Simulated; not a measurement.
# Phonon-limited resistivity of TiZnAu in the AlB2 type

Aim: how strongly do electrons couple to phonons in TiZnAu in the AlB2 type, and what resistivity does that give?

Calculated with an electronic-structure code; DFT PBEsol, scalar-relativistic, plane waves, PAW; PAW set soft_1.

Report form: the programs' logs are mostly left out.

The structure was built from a prototype and need not be the compound's stable phase.

## Step 1: The structure

The structure is hexagonal, space group P-6m2 (No. 187). Conventional cell: a = 3.796 Å, b = 3.796 Å, c = 3.986 Å, α = 90.00°, β = 90.00°, γ = 120.00°. Ti has 6 Au at 2.96 Å and 6 Zn at 2.96 Å nearest. Zn has 3 Au at 2.19 Å and 6 Ti at 2.96 Å nearest. Au has 3 Zn at 2.19 Å and 6 Ti at 2.96 Å nearest. Farther neighbours are not listed.

## Step 2: Rough relaxation

Large forces or a large pressure at the start call for a first relaxation with loose thresholds.

File input.yaml:

```yaml
crystal:
  lattice:
    - [3.79649, 0.0, 0.0]
    - [-1.89824, 3.28785, 0.0]
    - [0.0, 0.0, 3.98631]
  atoms:
    - { symbol: Ti, position: [0.0, 0.0, 0.0] }
    - { symbol: Zn, position: [0.33333333, 0.66666667, 0.5] }
    - { symbol: Au, position: [0.66666667, 0.33333333, 0.5] }
kpoints:
  mp_grid: { grid: [6, 6, 6] }
hamiltonian:
  xc: pbesol
  pseudopotentials: { kind: paw, paw: { folder: soft_1 }, xc_functional: pbe }
scf:
  occupations: { method: gaussian, width: 0.1 }
output:
  forces: true
  stress: true
  eigenvalues: true
relax:
  adjacent_minimum: "off"
  f_tol: 0.05
  max_steps: 80
  cell: { stress_tol: 0.5 }
```

On the command line:

```console
dft run input.yaml --threads 4 --pin off --max-ram 12288MiB --backend cpu --events-out ev --progress --plain --runs-dir out
```

Run time: 17 s. Hardware: 4 threads of Arm Neoverse V2, shared host; peak memory 0.41 GiB; 60 s of CPU time.

Relaxation path:

```csv
step,energy less that of the first step (eV),largest force component (eV/Å),pressure (GPa),volume (Å³)
1,0.0000,0.0000,22.23,49.76
2,-0.9020,0.0000,4.74,53.09
3,-1.3575,0.0000,0.74,52.68
4,-1.7412,0.0000,-0.75,51.48
5,-2.0665,0.0000,-0.70,49.88
6,-2.3230,0.0000,0.40,48.11
7,-2.5013,0.0000,2.09,46.44
8,-2.5177,0.0000,3.96,45.24
9,-2.5232,0.0000,-3.36,47.44
10,-2.5387,0.0000,-0.26,46.65
11,-2.5391,0.0000,-0.02,46.62
12*,-2.5608,0.0000,0.88,46.62
13,-2.5624,0.0000,0.16,46.80
14*,-2.5625,0.0000,0.16,46.80
```

Relaxation steps marked * repeat the geometry before them on a plane-wave basis chosen anew for their cell, so energy and pressure can jump there.

Forces are held to the 12 operations that the run works with; a distortion that breaks them can't arise in this run.

```csv
cell as run,before,after,change
a (Å),3.796,4.388,+15.6 %
b (Å),3.796,4.388,+15.6 %
c (Å),3.986,2.806,-29.6 %
volume (Å³/atom),16.59,15.60,-6.0 %
```

Final coordinates:

```xyz
3
Lattice="4.3884 0.0000 0.0000 -2.1942 3.8005 0.0000 0.0000 0.0000 2.8059" Properties=species:S:1:pos:R:3 pbc="T T T"
Ti    0.0000    0.0000    0.0000
Zn    0.0000    2.5336    1.4029
Au    2.1942    1.2668    1.4029
```

Numbers from this step:

| Quantity | Value |
| --- | --- |
| pressure | 0.1561 GPa |
| volume per atom | 15.60 Å³/atom |
| metallic on mesh | yes |
| gap on the k-mesh | 0 eV |

The largest force is now zero by symmetry and the largest stress component 0.23 GPa.

## Step 3: Relaxation

Lattice constant and positions set the bands and the force constants, so the cell is relaxed first.

input.yaml, the sections that differ from step 2:

```yaml
crystal:
  lattice:
    - [4.3884082347, -3.3368e-06, 0.0]
    - [-2.1942012276, 3.8004746819, 0.0]
    - [0.0, 0.0, 2.8058672356]
  atoms:
    - { symbol: Ti, position: [0.0, 0.0, 0.0] }
    - { symbol: Zn, position: [0.3333333333, 0.6666666667, 0.5] }
    - { symbol: Au, position: [0.6666666667, 0.3333333333, 0.5] }
kpoints:
  mp_grid: { grid: [9, 9, 10] }
relax:
  adjacent_minimum: "off"
  f_tol: 0.005
  max_steps: 80
  cell: { stress_tol: 0.05 }
# hamiltonian, scf, output: as in step 2
```

Wall time 12 s (4 threads); peak memory 0.48 GiB.

Relaxation path:

```csv
step,energy less that of the first step (eV),largest force component (eV/Å),pressure (GPa),volume (Å³)
1,0.0000,0.0000,-0.59,46.80
2,-0.0010,0.0000,0.46,46.41
3,-0.0012,0.0000,0.05,46.54
4,-0.0012,0.0000,0.00,46.55
5,-0.0011,0.0000,0.00,46.55
```

The log counts 1 steps on a newly chosen plane-wave basis, not all of them marked here; energy and pressure can jump at such steps.

```csv
"conventional cell, symmetrised",before,after,change
a (Å),4.388,4.391,+0.1 %
b (Å),4.388,4.391,+0.1 %
c (Å),2.806,2.788,-0.6 %
volume (Å³/atom),15.60,15.52,-0.5 %
```

The relaxed structure:

```
Ti Zn Au
1.0
     4.39100    0.00000    0.00000
    -2.19550    3.80272    0.00000
     0.00000    0.00000    2.78805
Ti Zn Au
1 1 1
Cartesian
  0.0000 0.0000 0.0000
  0.0000 2.5351 1.3940
  2.1955 1.2676 1.3940
```

This step gave:

* pressure: 0.003546 GPa
* volume per atom: 15.52 Å³/atom

The largest force is now zero by symmetry and the largest stress component 0.012 GPa.

## Step 4: Tight relaxation

No force is left; the cell is relaxed once more with another smearing and tight thresholds.

input.yaml, the sections that differ from step 3:

```yaml
crystal:
  lattice:
    - [4.3909961221, -3.3388e-06, 0.0]
    - [-2.1954951696, 3.8027158591, 0.0]
    - [0.0, 0.0, 2.7880477154]
  atoms:
    - { symbol: Ti, position: [0.0, 0.0, 0.0] }
    - { symbol: Zn, position: [0.3333333333, 0.6666666667, 0.5] }
    - { symbol: Au, position: [0.6666666667, 0.3333333333, 0.5] }
kpoints:
  mp_grid: { grid: [9, 9, 9] }
scf:
  occupations: { method: methfessel_paxton, width: 0.2 }
relax:
  adjacent_minimum: "off"
  f_tol: 0.001
  max_steps: 60
  cell: { stress_tol: 0.01 }
# hamiltonian, output: as in step 3
```

Elapsed: 11 s, on 4 threads; peak memory 0.46 GiB.

Relaxation path:

```csv
step,energy less that of the first step (eV),largest force component (eV/Å),pressure (GPa),volume (Å³)
1,0.0000,0.0000,-0.23,46.55
2,-0.0031,0.0000,0.33,46.29
3,-0.0031,0.0000,-0.21,46.46
4,-0.0031,0.0000,0.00,46.40
5,-0.0031,0.0000,0.00,46.40
```

The log counts 1 steps on a newly chosen plane-wave basis, not all of them marked here; energy and pressure can jump at such steps.

```csv
"conventional cell, symmetrised",before,after,change
a (Å),4.391,4.405,+0.3 %
b (Å),4.391,4.405,+0.3 %
c (Å),2.788,2.761,-1.0 %
volume (Å³/atom),15.52,15.47,-0.3 %
```

The relaxed structure:

```xyz
3
Lattice="4.4051 0.0000 0.0000 -2.2025 3.8149 0.0000 0.0000 0.0000 2.7609" Properties=species:S:1:pos:R:3 pbc="T T T"
Ti    0.0000    0.0000    0.0000
Zn    0.0000    2.5433    1.3805
Au    2.2025    1.2716    1.3805
```

This step gave:

```yaml
pressure: 1.30e-4 GPa
volume_per_atom: 15.47 Å³/atom
```

The largest force is now zero by symmetry and the largest stress component 0.0012 GPa, small enough for phonons.

## Step 5: Phonons: q 2×2×2, k 4×4×6

Couplings are defined for a stable lattice alone, so phonons come first.

File input.yaml:

```yaml
crystal:
  lattice:
    - [4.4050561777, -3.3495e-06, 0.0]
    - [-2.2025251881, 3.8148922297, 0.0]
    - [0.0, 0.0, 2.7609040998]
  atoms:
    - { symbol: Ti, position: [0.0, 0.0, 0.0] }
    - { symbol: Zn, position: [0.3333333333, 0.6666666667, 0.5] }
    - { symbol: Au, position: [0.6666666667, 0.3333333333, 0.5] }
kpoints:
  mp_grid: { grid: [4, 4, 6] }
hamiltonian:
  xc: pbesol
  pseudopotentials: { kind: paw, paw: { folder: soft_1 }, xc_functional: pbe }
scf:
  occupations: { method: methfessel_paxton, width: 0.2 }
output:
  eigenvalues: true
phonons:
  method: dfpt
  qmesh: [2, 2, 2]
  temperatures: { t_max: 1000, t_step: 50 }
  qpath:
    path:
      - [[0.0, 0.0, 0.0], [0.5, 0.0, 0.0], [0.33333333, 0.33333333, 0.0], [0.0, 0.0, 0.0], [0.0, 0.0, 0.5], [0.5, 0.0, 0.5], [0.33333333, 0.33333333, 0.5], [0.0, 0.0, 0.5]]
      - [[0.5, 0.0, 0.5], [0.5, 0.0, 0.0]]
      - [[0.33333333, 0.33333333, 0.5], [0.33333333, 0.33333333, 0.0]]
    npoints: 10
```

The job ended after 37 s (4 threads; peak memory 0.56 GiB; 2.3 min of CPU time).

Numbers from this step:

```
zero point energy                                                              : 0.08586 eV/cell
share of imaginary modes in the plain interpolation between solved wavevectors : 0
highest frequency, solved or plainly interpolated                              : 255.2 cm⁻¹
Debye temperature (second moment)                                              : 307 K
```

Solved on the 2×2×2 mesh alone; all other wavevectors are interpolated. The phonon branches at the labelled points (cm⁻¹):

```csv
point,branch 1,branch 2,branch 3,branch 4,branch 5,branch 6,branch 7,branch 8,branch 9
Γ,0,0,0,69,157,196,196,230,230
halfway,39,53,72,91,151,174,177,232,242
M,50,74,81,108,144,163,180,221,249
halfway,50,74,82,107,144,153,194,224,245
K,50,73,84,104,143,148,205,225,239
halfway,43,58,74,99,150,168,176,234,242
Γ,0,0,0,69,157,196,196,230,230
halfway,47,47,107,122,200,200,210,225,225
A,63,63,132,169,210,210,214,214,255
halfway,65,87,132,158,201,205,205,216,242
L,68,109,131,145,190,192,200,218,231
halfway,68,111,131,144,189,192,201,210,234
H,68,114,130,143,186,198,200,202,236
halfway,66,92,132,155,198,204,204,214,240
A,63,63,132,169,210,210,214,214,255
jump to L,68,109,131,145,190,192,200,218,231
halfway,71,105,109,117,174,174,191,218,237
M,50,74,81,108,144,163,180,221,249
jump to H,68,114,130,143,186,198,200,202,236
halfway,70,106,111,112,166,178,196,226,227
K,50,73,84,104,143,148,205,225,239
```

Lowest modes at the softest wavevector of the mesh. The modes at q = (0.500, 0.000, 0.000) (shares of kinetic energy by element, %):

```csv
mode,frequency (cm⁻¹),Ti %,Zn %,Au %
1,49.8,0,0,99
2,74.4,1,17,82
3,80.8,4,96,1
4,108.1,7,9,84
5,144.4,96,4,0
6,163.2,65,32,3
```

Displacements in mode 1 (49.8 cm⁻¹), the largest set to 1, in the home cell:
```
Ti1  0.00  0.00  0.12
Zn2  0.00  0.00  0.11
Au3  0.00  0.00 -1.00
```

Displacements in mode 2 (74.4 cm⁻¹), the largest set to 1, in the home cell:
```
Ti1 -0.14  0.24  0.00
Zn2  0.45 -0.79  0.00
Au3  0.58 -1.00  0.00
```

Among the solved wavevectors the lowest mode, translations apart, is 49.8 cm⁻¹, so these are real on this k mesh.

## Step 6: Resistivity: q 2×2×2, k 4×4×6, scattering 8×8×12

A first run on coarse meshes.

Changes to input.yaml since step 5:

```diff
@@ -28 +28,6 @@
     npoints: 10
+  electrical_resistivity:
+    mesh: [8, 8, 12]
+    temperatures: [20.0, 50.0, 77.0, 100.0, 150.0, 200.0, 300.0, 400.0, 600.0, 800.0]
+  superconductivity: { mesh: [8, 8, 12], eliashberg_equations: false }
+  electron_occupations: "off"
```

Run time: 78 s. Hardware: 4 threads; peak memory 0.69 GiB; 4.8 min of CPU time.

Numbers from this step:

- resistivity at 300 K: 51.18 μΩ cm, mean of the axes
- coupling constant λ: 0.4836
- density of states at the Fermi level: 1.029 states/eV a spin and cell
- log mean phonon energy ħω_log: 15.97 meV
- transport coupling constant λ_tr: 0.479, 0.479, 0.611 (xx, yy, zz)
- Drude plasma energy: 2.841, 2.841, 6.045 eV (xx, yy, zz)
- resistivity times mean free path: 23.27, 23.27, 5.816 × 10⁻¹⁶ Ω m² (xx, yy, zz)
- second-moment phonon energy ħω₂: 19.39 meV

Some points of the scattering mesh along the symmetry lines, up to three branches each (those of largest λ), at most 39 rows; the frequencies are those of the scattering step, which can differ from the solved and plainly interpolated ones; single rows converge slowly. Mode couplings:

```csv
q1,q2,q3,branch,ħω (meV),λ_q,half width (meV)
0.25,0.25,0,1,6.12,0.151,0.0183
0.25,0.25,0,4,13.32,0.102,0.0586
0.25,0.25,0,7,23.59,0.113,0.204
0,0,0.3333,1,6.93,0.119,0.0185
0,0,0.3333,2,6.93,0.119,0.0185
0,0,0.3333,9,28.93,0.518,1.4
0.375,0,0.5,4,18.42,0.0708,0.0776
0.375,0,0.5,5,24.14,0.111,0.209
0.375,0,0.5,7,24.99,0.0805,0.162
0.5,0,0.5,4,17.92,0.0966,0.1
0.5,0,0.5,6,23.79,0.122,0.222
0.5,0,0.5,7,24.84,0.0806,0.161
0.5,0,0,4,13.4,0.101,0.0585
0.5,0,0,5,17.9,0.13,0.135
0.5,0,0,7,22.32,0.11,0.178
```

By its own test the run is not converged in the mesh. λ = 0.484 and 51.2 μΩ cm at 300 K. The run's own test puts 8 % between its two finest meshes on the component of the resistivity at 300 K that moves most, so it is not converged.

(Part 1 of 2 ends here.)

[Logs are printed without paths, hosts, clocks, repeated set-up lines and the standing remarks that a program may print on its own settings, such as how far it seeks lower states.]

[Hosts, paths, dates, database ids (printed as entryN), source tags and the programs' standing remarks are cut or masked in the printed files.]
